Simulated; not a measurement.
# SiC/Be2C/NbB2: a contact from a semiconductor to a metal, part 5 of 5

Is SiC/Be2C/NbB2 a contact for electrons or for holes? The semiconductor is SiC zinc blende(111), undoped, with its far face capped by hydrogen, and the metal is NbB2 AlB2(0001), with Be2C fluorite(111) between them (whole trilayers). After relaxation the nearest pair at the metal is B–C at 1.86 Å, along the normal. The common net has a side of 3.097 Å, which strains the semiconductor by +0.0 %, the layer between by +1.1 % and the metal by -0.4 %, against typed lattice constants near PBE's. The first steps treat the bulk crystals alone.

PBE DFT, plane waves, PAW files (the session's first sound run).

So far. Step 6 (The contact's transmission, atomic planes in the …): The semiconductor's channels close between -1.00 and +0.40 eV. In the worse lead the potential repeats within 18 meV, which the program lets pass. At one or more of this run's solves the program warned of density in the dipole ramp over its bound, where dipole, forces and levels can be off. Step 7 (T(E) from the semiconductor into the metal, atomic …): The semiconductor's channels close between -1.00 and +0.45 eV.

## (9) The first cell with another functional

This step: LDA DFT, plane waves, PAW files; ballistic transmission by layer matching between semi-infinite leads.

System of this step: SiC/Be2C/NbB2. The cell holds 39 atoms: 9 C, 7 Si, 4 Be, 12 B, 6 Nb and 1 H. Its edges and angles: a = 3.097 Å, b = 3.097 Å, c = 56.849 Å, α = 90.0°, β = 90.0°, γ = 120.0°. Regions: left electrode, 14 atoms (7 C and 7 Si); barrier, 6 atoms (4 Be and 2 C); right electrode, 18 atoms (12 B and 6 Nb). Vacuum lies along c.

The first cell is run again with another functional of like gap, which tests the alignment more than the gap.

input.yaml

```yaml
crystal:
  lattice:
    - [3.097, 0.0, 0.0]
    - [-1.5485, 2.6820806755, 0.0]
    - [0.0, 0.0, 56.8491921119]
  atoms:
    - { symbol: C, position: [0.66666667, 0.33333333, 0.1424822359] }
    - { symbol: Si, position: [0.0, 0.0, 0.1536012916] }
    - { symbol: C, position: [0.0, 0.0, 0.1869625941] }
    - { symbol: Si, position: [0.33333333, 0.66666667, 0.1980816498] }
    - { symbol: C, position: [0.33333333, 0.66666667, 0.2314429524] }
    - { symbol: Si, position: [0.66666667, 0.33333333, 0.2425620081] }
    - { symbol: C, position: [0.66666667, 0.33333333, 0.2759233106] }
    - { symbol: Si, position: [0.0, 0.0, 0.2870423663] }
    - { symbol: C, position: [0.0, 0.0, 0.3204036688] }
    - { symbol: Si, position: [0.33333333, 0.66666667, 0.3315227246] }
    - { symbol: C, position: [0.33333333, 0.66666667, 0.3648840271] }
    - { symbol: Si, position: [0.66666667, 0.33333333, 0.3760030828] }
    - { symbol: C, position: [0.66666667, 0.33333333, 0.4094920776] }
    - { symbol: Si, position: [0.0, 0.0, 0.4202680734] }
    - { symbol: Be, position: [0.33333333, 0.66666667, 0.4612124358] }
    - { symbol: C, position: [0.66666667, 0.33333333, 0.4719566066] }
    - { symbol: Be, position: [0.0, 0.0, 0.4812982173] }
    - { symbol: Be, position: [0.66666667, 0.33333333, 0.5044648229] }
    - { symbol: C, position: [0.0, 0.0, 0.5162337993] }
    - { symbol: Be, position: [0.33333333, 0.66666667, 0.5276389788] }
    - { symbol: B, position: [0.66666667, 0.33333333, 0.5564748977] }
    - { symbol: B, position: [0.0, 0.0, 0.5489021473] }
    - { symbol: Nb, position: [0.33333333, 0.66666667, 0.5835313441] }
    - { symbol: B, position: [0.66666667, 0.33333333, 0.6123565594] }
    - { symbol: B, position: [0.0, 0.0, 0.6123565594] }
    - { symbol: Nb, position: [0.33333333, 0.66666667, 0.641746631] }
    - { symbol: B, position: [0.66666667, 0.33333333, 0.6711367025] }
    - { symbol: B, position: [0.0, 0.0, 0.6711367025] }
    - { symbol: Nb, position: [0.33333333, 0.66666667, 0.7005267741] }
    - { symbol: B, position: [0.66666667, 0.33333333, 0.7299168457] }
    - { symbol: B, position: [0.0, 0.0, 0.7299168457] }
    - { symbol: Nb, position: [0.33333333, 0.66666667, 0.7593069173] }
    - { symbol: B, position: [0.66666667, 0.33333333, 0.7886969888] }
    - { symbol: B, position: [0.0, 0.0, 0.7886969888] }
    - { symbol: Nb, position: [0.33333333, 0.66666667, 0.8180870604] }
    - { symbol: B, position: [0.66666667, 0.33333333, 0.847477132] }
    - { symbol: B, position: [0.0, 0.0, 0.847477132] }
    - { symbol: Nb, position: [0.33333333, 0.66666667, 0.8768672036] }
    - { symbol: H, position: [0.66666667, 0.33333333, 0.1231327964] }
kpoints:
  mp_grid: { grid: [12, 12, 1] }
scf:
  occupations: { method: fermi_dirac, width: 0.1 }
  max_iter: 150
hamiltonian:
  xc: lda
efield:
  axis: 3
  dipole_correction: true
output:
  transmission:
    kmesh: [18, 18]
    e_range: [-2.5, 2.5]
    de: 0.05
    leads: [[5, 7], [29, 32]]
  dos: { projected: true, e_range: [-6, 5], de: 0.05 }
  write_potential: true
  write_density: true
  volumetric_format: npy
```

The run is started by

```sh
$ dft run input.yaml --threads 4 --pin off --max-ram 16384MiB --backend cpu --events-out ev --progress --plain --runs-dir out
```

Numbers of over 12 decimals in the logs are rounded to 6 here.

Output:

```text
[...]
Crystal: 39 atoms, lattice volume = 472.212 Å³
Basis set: ecut = 420 eV, 9189 PW (Γ)
Bands: 133, of which v1, the nominal top of the filled ones, is band 94 counted from 1 (93 counted from 0)
Symmetry: 6 space group operations
[...]
k-points: 19 of 144 (time reversal used)
[...]
SCF iter   1: F=—  HF=-35282.433727 eV  |F-HF|=—  |Δ(HF+E_count)|=         —  Δρ=8.35e-3  dr2=3.22e1  ethr=1.77e-3  p=-0.154 e·Å  D=-5.90e-2 V/Å  ΔV_dip=3.35 eV  dr2_dipole=2.63e1  V_vac-E_F(+/−)=5.19/1.82 eV  ⟨swp⟩=11.5  Hψ=16117  notcnv=0  defer=138
[...]
SCF iter  14: F=-35282.127350 eV  HF=-35282.127350 eV  |F-HF|=1.09e-8  |Δ(HF+E_count)|=   3.35e-8  Δρ=1.11e-6  dr2=1.18e-8  ethr=5.35e-11  p=-0.067 e·Å  D=-2.56e-2 V/Å  ΔV_dip=1.46 eV  dr2_dipole=3.22e-9  V_vac-E_F(+/−)=4.84/3.41 eV  ⟨swp⟩=18.7  Hψ=12445  notcnv=0
[...]
SCF 1 converged in 14 iterations: F = -35282.127350 eV  dr2 = 1.18e-8
[...]
transmission: 178 of 1776 steps passed
transmission: 358 of 1776 steps passed
[...]
transmission: 1776 of 1776 steps passed
[...]
SCF converged after 14 iterations
Free energy (F): -35282.127350 eV
[...]
Internal energy: -35281.870157 eV  (E = F + TS)
E sigma→0 (E₀):  -35281.998753 eV
Entropy (-TS):   -0.257193 eV (-6.595 meV/atom)
Fermi energy:    9.338520 eV
Dipole field:    D = -0.025649 V/Å  (p = -0.066933 e·Å, saw-weighted, corrected)
Work function:   Φ+ = 4.8391 eV (in doubt: plateau slope 1.6e-1 eV/Å)   Φ− = 3.4052 eV
[...]
--- Band table (eV; the first three rows and the last of 19) ---
  k-point 0: bands = [... 90 lower, 8.5703, 8.6636, 8.6636, 8.8674, 8.8674, 8.9341, 9.0788, 9.3864, ... 35 higher]
  k-point 1: bands = [... 90 lower, 8.5303, 8.6279, 8.8034, 9.0808, 9.1560, 9.1606, 9.2078, 9.5062, ... 35 higher]
  k-point 2: bands = [... 90 lower, 8.7914, 8.8093, 8.9854, 9.1137, 9.2947, 9.4658, 9.4711, 9.6052, ... 35 higher]
  k-point 18: bands = [... 90 lower, 8.6813, 9.1402, 9.4877, 9.7245, 9.9993, 10.4812, 10.5424, 10.5648, ... 35 higher]
--- Transmission ---
  basis      : 73 plane waves across, 48 finite elements along
  points     : 37, standing for a mesh of 18 x 18
[...]
channels       : 0.000000e0 a spin
[...]
slowest decay  : 0.1564 /Å at (0.5000, 0.0000)
[...]
channels       : 1.330247e0 a spin
[...]
slowest decay  : 0.0426 /Å at (0.3333, 0.3333)
  junction   : crystal 0 to crystal 1, 16.95 to 39.56 Å
    transmission   : 0.000000e0 a spin
[...]
```

Elapsed: 2.4 min, on 4 threads of Arm Neoverse V2, shared host; peak memory 2.4 GiB.

Numbers from this step:

- free energy: -35282.1273 eV
- Fermi energy: 9.339 eV
- potential step in the lower lead: 13.7 meV
- potential step in the upper lead: 18.1 meV

One spin. Table of transmission, zone mean by energy, zero at the Fermi level:

```tsv
energy (eV)	transmission, zone mean
-2.400	0.167
-2.200	0.0494
-2.100	0.0704
-2.000	0.0281
-1.800	0.0123
-1.600	0.0134
-1.400	0.0101
-1.200	0.0208
-1.000	0.00107
-0.800	0
-0.600	0
-0.400	0
-0.200	0
0.000	0
0.200	0
0.400	0
0.600	1.4e-4
0.800	3.4e-4
1.000	8.7e-4
1.200	0.00156
1.400	0.00226
1.600	0.00286
1.800	0.00272
2.000	0.00934
2.200	0.0481
2.400	0.0935
```

One spin. The open channels, zone mean by energy, zero at the Fermi level:

```tsv
energy (eV)	lower lead	upper lead
-2.400	1.41	0.528
-2.200	1.32	0.306
-2.000	1.05	0.231
-1.800	0.769	0.188
-1.600	0.583	0.25
-1.400	0.435	0.509
-1.200	0.231	0.602
-1.000	0.0648	0.756
-0.800	0	0.830
-0.600	0	1.07
-0.400	0	1.02
-0.200	0	1.27
0.000	0	1.33
0.200	0	1.55
0.400	0.00926	1.69
0.600	0.0648	1.83
0.800	0.0648	2.00
1.000	0.139	2.02
1.200	0.176	1.85
1.400	0.213	1.79
1.600	0.306	1.76
1.800	0.343	1.77
2.000	0.472	1.64
2.200	0.528	1.79
2.400	0.602	1.95
```

Projected DOS an atom over height of the atomic layer and energy from the Fermi level. Layers: H C Si C Si C Si C Si C Si C Si C Si Be C Be Be C Be B2 Nb B2 Nb B2 Nb B2 Nb B2 Nb B2 Nb; projections on atoms miss part of the total, and the computed bands can run out at the top of the range; a column is the mean of 3 neighbouring layers, the last of those left over.

Ten even steps from '0' (0.00 states/eV) to '9' (1.10 states/eV), each cell a mean:
```
22322002322
22222002333
22322013436
11111004536
11112005969
00102006956
00001005747
00000003749
00000003637
00002002537
00003001327
00001003316
11010102113
13231112101
25353422213
35353312214
35453212424
25454224645
25454225765
33343225765
33233224443
33233224333
```
Columns: height of the atomic layer (Å) from 7.94 to 48.2 (not evenly spaced); rows upwards: energy from the Fermi level (eV) from -6 to 5.

The semiconductor's channels close between -1.00 and +0.40 eV. In the worse lead the potential repeats within 18 meV, which the program lets pass. At one or more of this run's solves the program warned of density in the dipole ramp over its bound, where dipole, forces and levels can be off.

## (10) What came out

- valence edge of the semiconductor lead against the Fermi level, 6 planes: -1.00 eV
- conduction edge of the semiconductor lead against the Fermi level, 6 planes: +0.40 eV
- valence edge of the semiconductor lead against the Fermi level, 9 planes: -1.00 eV
- conduction edge of the semiconductor lead against the Fermi level, 9 planes: +0.40 eV
- valence edge of the semiconductor lead against the Fermi level, 12 planes: -1.00 eV
- conduction edge of the semiconductor lead against the Fermi level, 12 planes: +0.45 eV
- valence edge of the semiconductor lead against the Fermi level, LDA: -1.00 eV
- conduction edge of the semiconductor lead against the Fermi level, LDA: +0.40 eV

What this shows: The metal's Fermi level lies in the gap of the semiconductor, 0.40 eV under the first conduction channel and 1.00 eV over the last valence one, as read in the lead, away from the contact; bands can bend on the way there. The edges are read from the typed mesh and energy grid, to 0.05 eV at best. Adding 6 atomic planes to the layer under the metal moves the conduction edge by +0.05 eV, about one grid step or less. LDA moves the edges to -1.00 and +0.40 eV, 1.40 eV apart on the grid against 1.40 eV. The semiconductor is undoped and only a few nanometres thick, with its far face capped by hydrogen. A semilocal functional narrows gaps, and the two barriers add up to the gap, so their sum is too small. No spin-orbit coupling, phonons, disorder or image charges enter; the interfaces are ordered, one cell wide and lattice-matched by strain. Semilocal gaps are too small, which can bring a band edge of the barrier nearer to the Fermi level than it is.

[Logs are printed without paths, hosts, clocks, repeated set-up lines and the standing remarks that a program may print on its own settings, such as how far it seeks lower states.]

[Hosts, paths, dates, database ids (printed as entryN), source tags and the programs' standing remarks are cut or masked in the printed files.]
